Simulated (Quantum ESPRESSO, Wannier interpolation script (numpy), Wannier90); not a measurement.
# 1T MoS2 monolayer: spin Hall conductivity from Wannier functions, part 3 of 3

Aim: the intrinsic spin Hall conductivity of 1T MoS2 monolayer and its change with filling.

Quantum ESPRESSO and Wannier90; PBE, plane waves, spinors with spin–orbit coupling; Wannier interpolation.

So far. Step 3 (Relaxation): Over 5 geometries the lattice constant goes from 3.202 to 3.199 Å and the thickness between the outer atoms from 3.15 to 3.16 Å; the total force ends at 0.0011 eV/Å. Step 4 (SCF on spinors): The run, held to time reversal, converged; its Fermi energy lies at 1.07 eV on this program's zero.

## 10. Berry-phase sums

Level of this step: Wannier interpolation of PBE plane-wave DFT on spinors with spin-orbit coupling, PseudoDojo norm-conserving fully relativistic potentials; rigid bands, intrinsic parts (Wannier interpolation script (numpy)).

The spin Berry curvature peaks sharply where spin–orbit coupling splits states near the Fermi energy, so the sum is repeated on finer meshes, and a temperature smooths the occupation step.

A script takes Wannier90's subspace and gauge as they are, with no iterations of its own, and reads the exact spin matrices. Pairs of states closer than 0.02 eV are damped in the spin and orbital sums (the key broadening serves the optics alone). Meshes are rounded to multiples of the Wannier mesh, and the results are averaged over the point group, which imposes its zeros and equalities. The cell holds 16.0 Å along the normal, vacuum included. Logs give S/cm of that cell; tables and results give the sheet's conductance, and components with a current or field along the normal have no meaning.

berry.in

```
seed = w
model = wannier90
reduce_mesh = true
fermi_energy = 1.07433
temperature = 100
threads = 4
electrons = 18
meshes = 60 60 1  125 125 1  190 190 1
outer_window = -13.91 23.16
frozen_window = -13.91 4.07
broadening = 0.1
filled_bands = 18
```

Started as:

```sh
> python berry.py berry.in
```

Output:

```text
Wannier interpolation of Berry-phase quantities

 bands 94, functions 28, k-points 25 (5 5 1), neighbours 8
 states in the outer window: 76 to 92; frozen: 22 to 24
 subspace: Omega_I = 31.7431 A^2 [...]; least singular value of the projections 2.38e-01; [...]; share on the trial orbitals 0.9691
 total spread 40.7886 A^2
   n      centre (A)                     spread (A^2)
   1    0.0000    0.0000    7.9950     2.7537
   2    0.0000    0.0000    7.9950     2.7537
   3    0.0000    0.0000    7.9950     1.3963
   4    0.0000    0.0000    7.9950     1.3963
   5    0.0000    0.0000    7.9950     1.3017
   6    0.0000    0.0000    7.9950     1.3017
[...]
sums are averaged over 24 operations of the point group (12 with time reversal)
 Fermi level of the model for 18 electrons at 100 K: 1.1047 eV (+30 meV from the typed one)
 model ready after 2 s

 anomalous Hall conductivity at the Fermi level (S/cm)
   mesh            T = 0: yz          zx          xy    |  T: yz          zx          xy       seconds   points summed
   60   60    1          0.0         0.0         0.0  |         0.0         0.0         0.0       2.5      3600
  125  125    1          0.0         0.0         0.0  |         0.0         0.0         0.0       1.2      1625
  190  190    1          0.0         0.0         0.0  |         0.0         0.0         0.0       2.4      3500
 mesh 60 60 1: spin Hall z:xy x:yz y:zx     -53.4      -2.6      -4.5; orbital   -1207.3      90.3    2251.3; Nernst   0.000   0.000   0.000
 mesh 125 125 1: spin Hall z:xy x:yz y:zx     -53.9      -2.6      -4.5; orbital   -1216.4      90.5    2257.9; Nernst   0.000   0.000   0.000
 mesh 190 190 1: spin Hall z:xy x:yz y:zx     -55.1      -2.6      -4.5; orbital   -1225.1      90.4    2262.1; Nernst   0.000   0.000   0.000
 largest part removed by the averaging on the shifted mesh 60 60 1 (noise of model and mesh): ahc 0, shc 1, ohc 12

 at the Fermi level, T = 100 K: states below 18.000, density of states 1.570 /eV a cell
[...]
plasma energies xx yy zz (eV):    2.153    2.153    0.000
[...]
spin Hall conductivity ((hbar/e) S/cm); rows current, columns field
   x       -19.4        0.0        0.0
             0.0       19.4       -2.6
             0.0        4.5        0.0
   y         0.0       19.4        2.6
            19.4        0.0        0.0
            -4.5        0.0        0.0
   z         0.0      -55.1        0.0
            55.1        0.0        0.0
             0.0        0.0        0.0
 orbital (atom-centred) Hall conductivity ((hbar/e) S/cm); rows current, columns field
   x       -66.3        0.0        0.0
             0.0       66.3       90.4
             0.0    -2262.1        0.0
   y         0.0       66.3      -90.4
            66.3        0.0        0.0
          2262.1        0.0        0.0
   z         0.0    -1225.1        0.0
          1225.1        0.0        0.0
             0.0        0.0        0.0
[...]
hybrid Wannier centres of the lowest 18 bands of the model
   normal  place   least direct gap (eV)   Z2
   b3      0.0          0.080                  0

 done after 9 s
```

Elapsed: 9.8 s, on 4 threads of Arm Neoverse N1, shared host; peak memory 0.19 GiB; 29 s of CPU time.

Counting electrons on the dense mesh moves the Fermi energy by +30 meV from the typed one; the mesh and smearing of the self-consistent run and the miss of the model all enter. All sums of the script use the moved value.

The model follows the run's bands within 1.5 eV of the Fermi energy to 27 meV r.m.s. and 80 meV at worst, inside the 50 and 400 meV that were set as limits.

On the meshes from coarse to fine the spin Hall component z:xy at 100 K reads -0.220, -0.222 and -0.227 (hbar/e) e²/h. The last step changes it by about 2 %, so at the Fermi energy the sum has settled for this model.

The hybrid Wannier centre by k along the second vector; 7 of 18 lines; values in fraction of the first vector:

| k along the second vector | 1 | 2 | 3 | 4 | 5 | 6 | 7 |
| --- | --- | --- | --- | --- | --- | --- | --- |
| 0.00 | 0 | 0 | 0.299 | 0.299 | 0.336 | 0.336 | 0.5 |
| 0.05 | 0.006 | 0.093 | 0.102 | 0.3 | 0.301 | 0.336 | 0.336 |
| 0.10 | 0.008 | 0.136 | 0.142 | 0.305 | 0.307 | 0.335 | 0.336 |
| 0.15 | 0.0120 | 0.159 | 0.165 | 0.315 | 0.317 | 0.334 | 0.334 |
| 0.20 | 0.02 | 0.177 | 0.183 | 0.322 | 0.325 | 0.333 | 0.334 |
| 0.25 | 0.043 | 0.194 | 0.201 | 0.32 | 0.326 | 0.334 | 0.334 |
| 0.30 | 0.134 | 0.205 | 0.229 | 0.273 | 0.322 | 0.333 | 0.333 |
| 0.35 | 0.152 | 0.209 | 0.253 | 0.271 | 0.322 | 0.333 | 0.334 |
| 0.40 | 0.125 | 0.223 | 0.26 | 0.283 | 0.314 | 0.334 | 0.336 |
| 0.45 | 0.047 | 0.24 | 0.255 | 0.29 | 0.298 | 0.336 | 0.337 |
| 0.50 | 0 | 0 | 0.25 | 0.25 | 0.293 | 0.293 | 0.337 |
| 0.55 | 0.047 | 0.24 | 0.255 | 0.29 | 0.298 | 0.336 | 0.337 |
| 0.60 | 0.125 | 0.223 | 0.26 | 0.283 | 0.314 | 0.334 | 0.336 |
| 0.65 | 0.152 | 0.209 | 0.253 | 0.271 | 0.322 | 0.333 | 0.334 |
| 0.70 | 0.134 | 0.205 | 0.229 | 0.273 | 0.322 | 0.333 | 0.333 |
| 0.75 | 0.043 | 0.194 | 0.201 | 0.32 | 0.326 | 0.334 | 0.334 |
| 0.80 | 0.02 | 0.177 | 0.183 | 0.322 | 0.325 | 0.333 | 0.334 |
| 0.85 | 0.0120 | 0.159 | 0.165 | 0.315 | 0.317 | 0.334 | 0.334 |
| 0.90 | 0.008 | 0.136 | 0.142 | 0.305 | 0.307 | 0.335 | 0.336 |
| 0.95 | 0.00600 | 0.0930 | 0.102 | 0.3 | 0.301 | 0.336 | 0.336 |
| 1.00 | 0 | 0 | 0.299 | 0.299 | 0.336 | 0.336 | 0.5 |

The lowest 18 bands of the model come within 80 meV of the next, too close against the model's miss for its index to be trusted.

T = 100 K, mesh [190, 190, 1]. Table of spin Hall conductivity, z:xy by shift of the Fermi energy, zero at the neutral filling:

| shift of the Fermi energy (eV) | spin Hall conductivity, z:xy ((hbar/e) e²/h) |
| --- | --- |
| -1.50 | -0.174 |
| -1.40 | -0.185 |
| -1.35 | -0.205 |
| -1.25 | -0.293 |
| -1.20 | -0.375 |
| -1.10 | -0.578 |
| -1.00 | -0.221 |
| -0.95 | -0.024 |
| -0.85 | -0.11 |
| -0.75 | -0.135 |
| -0.70 | -0.142 |
| -0.60 | -0.158 |
| -0.55 | -0.167 |
| -0.45 | -0.189 |
| -0.35 | -0.218 |
| -0.30 | -0.272 |
| -0.20 | -0.28 |
| -0.10 | -0.172 |
| -0.05 | -0.17 |
| 0.00 | -0.227 |
| 0.05 | -0.307 |
| 0.10 | -0.44 |
| 0.20 | -0.985 |
| 0.30 | -2.13 |
| 0.35 | -1.34 |
| 0.45 | -0.178 |
| 0.55 | 0.084 |
| 0.60 | 0.252 |
| 0.70 | 0.719 |
| 0.75 | 1.10 |
| 0.85 | 1.01 |
| 0.95 | 0.461 |
| 1.00 | 0.319 |
| 1.10 | 0.157 |
| 1.20 | 0.071 |
| 1.25 | 0.042 |
| 1.35 | 0.002 |
| 1.40 | -0.008 |
| 1.50 | -0.012 |

## 11. A check by hand

The log gives -55.1 (ħ/e) × S/cm for a cell 15.99 Å high. A sheet's conductance is that value times the height: -55.1 S/cm × 15.99×10⁻⁸ cm = -0.881×10⁻⁵ S. One quantum is e²/h = 3.874×10⁻⁵ S, so the sheet carries -0.227 (ħ/e) × e²/h, whatever the vacuum.

## 12. Results

* spin Hall conductivity z:xy (spin:current,field) at 100 K: -0.227 (hbar/e) e²/h
* Wannier functions: 28, miss along the path 27 meV r.m.s. near the Fermi energy

The spin Hall conductivity z:xy is -0.227 (hbar/e) e²/h. Only the intrinsic part is computed; wherever there are carriers, scattering adds side-jump and skew parts of either sign.

[Logs and program files are shortened in this print: banners, set-up blocks, solver, clock and traceback lines can be left out without a mark of their own.]

[Logs are printed without paths, hosts, clocks, repeated set-up lines and the standing remarks that a program may print on its own settings, such as how far it seeks lower states.]

[Hosts, paths, dates, database ids (printed as entryN), source tags and the programs' standing remarks are cut or masked in the printed files.]

[Where a cell is said to come from a database of computed structures, the database is the Materials Project.]

[Lattice constants of own cells that a recipe calls measured were typed without a cited source.]

[This study's Quantum ESPRESSO runs used version 7.5.]
